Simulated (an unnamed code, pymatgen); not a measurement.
# Powder indexing, worked

Radiation: neutrons of λ = 2.0775 Å. One phase. It contains V, Mg and N. Its calculated density is 4.62 g/cm³.

Simulated with pymatgen: kinematic powder neutron diffraction, constant wavelength, bound coherent scattering lengths of natural elements, Lorentz factor 1/(sin² θ cos θ), nuclear scattering alone; isotropic B of 0.52 Å² (V), 0.65 Å² (Mg) and 0.82 Å² (N). Listed are all lines between 0° and 120°.

| 2θ (°) | I |
| --- | --- |
| 17.371 | 11.3 |
| 35.158 | 51.4 |
| 48.715 | 18.5 |
| 49.579 | 18.0 |
| 52.107 | 100.0 |
| 53.877 | 2.3 |
| 56.139 | 9.4 |
| 61.486 | 21.1 |
| 67.991 | 11.3 |
| 74.321 | 14.7 |
| 75.563 | 49.5 |
| 84.198 | 7.4 |
| 91.180 | 28.1 |
| 93.796 | 3.2 |
| 94.011 | 11.0 |
| 98.061 | 0.6 |
| 101.714 | 59.1 |
| 105.295 | 4.3 |
| 111.149 | 6.1 |
| 111.851 | 6.4 |
| 113.979 | 37.6 |
| 115.536 | 5.2 |
| 117.607 | 4.1 |
| 118.713 | 36.4 |

Find the lattice, the cell and the symmetry.

A cell with hexagonal axes accounts for every line: 1/d² = 4(h² + hk + k²)/(3a²) + l²/c². Least squares over the listed lines gives 4/(3a²) = 0.157645 and 1/c² = 0.005284 Å⁻².

| 2θ (°) | 1/d² obs | hkl | 1/d² calc |
| --- | --- | --- | --- |
| 17.371 | 0.02113 | 002 | 0.02113 |
| 35.158 | 0.08454 | 004 | 0.08454 |
| 48.715 | 0.15764 | 100 | 0.15764 |
| 49.579 | 0.16293 | 101 | 0.16293 |
| 52.107 | 0.17878 | 102 | 0.17878 |
| 53.877 | 0.19021 | 006 | 0.19021 |
| 56.139 | 0.20520 | 103 | 0.20520 |
| 61.486 | 0.24218 | 104 | 0.24218 |
| 67.991 | 0.28973 | 105 | 0.28974 |
| 74.321 | 0.33816 | 008 | 0.33816 |
| 75.563 | 0.34786 | 106 | 0.34786 |
| 84.198 | 0.41655 | 107 | 0.41655 |
| 91.180 | 0.47293 | 110 | 0.47293 |
| 93.796 | 0.49407 | 112 | 0.49407 |
| 94.011 | 0.49580 | 108 | 0.49580 |
| 98.061 | 0.52837 | 0 0 10 | 0.52837 |
| 101.714 | 0.55747 | 114 | 0.55747 |
| 105.295 | 0.58563 | 109 | 0.58563 |
| 111.149 | 0.63058 | 200 | 0.63058 |
| 111.851 | 0.63586 | 201 | 0.63586 |
| 113.979 | 0.65171 | 202 | 0.65171 |
| 115.536 | 0.66315 | 116 | 0.66315 |
| 117.607 | 0.67813 | 203 | 0.67813 |
| 118.713 | 0.68601 | 1 0 10 | 0.68602 |

Cell: a = 2.9082 Å, c = 13.7572 Å; volume 100.8 Å³.

In the true structure no condition holds for general hkl: the lattice is primitive. Further conditions: hhl: l=2n (conditions on zones mark glide planes, those on rows screw axes). Absences alone leave P31c, P-31c, P6_3mc, P-62c and P6_3/mmc; intensities must choose among them.

The cell's mass is ρV/1.6605 = 280 u, which 2 × MgV2N (140.19 u each) matches.

Structure used (MgV2N, P6_3/mmc (no. 194)):

```
site  atom    x    y       z
  4f     V  2/3  1/3  0.5757
  2d    Mg  1/3  2/3     3/4
  2a     N    0    0     1/2
```

A made-up structure: cell and coordinates come from a PBEsol relaxation of a made-up starting structure.

Wall times of the underlying runs (MgV2N), all on 4 threads of Arm Neoverse V2, shared host:

| program | run | level | atoms | k-mesh | cutoff | wall time |
| --- | --- | --- | --- | --- | --- | --- |
| pymatgen | neutron powder pattern | – | – | – | – | 1.1 s |
| unnamed code | cell relaxation | PBEsol, spin-polarised | 8 | 10×10×2 | 420 eV | 39 s |

[Logs are printed without paths, hosts, clocks, repeated set-up lines and the standing remarks that a program may print on its own settings, such as how far it seeks lower states.]

[A formula made up here can match a known compound.]
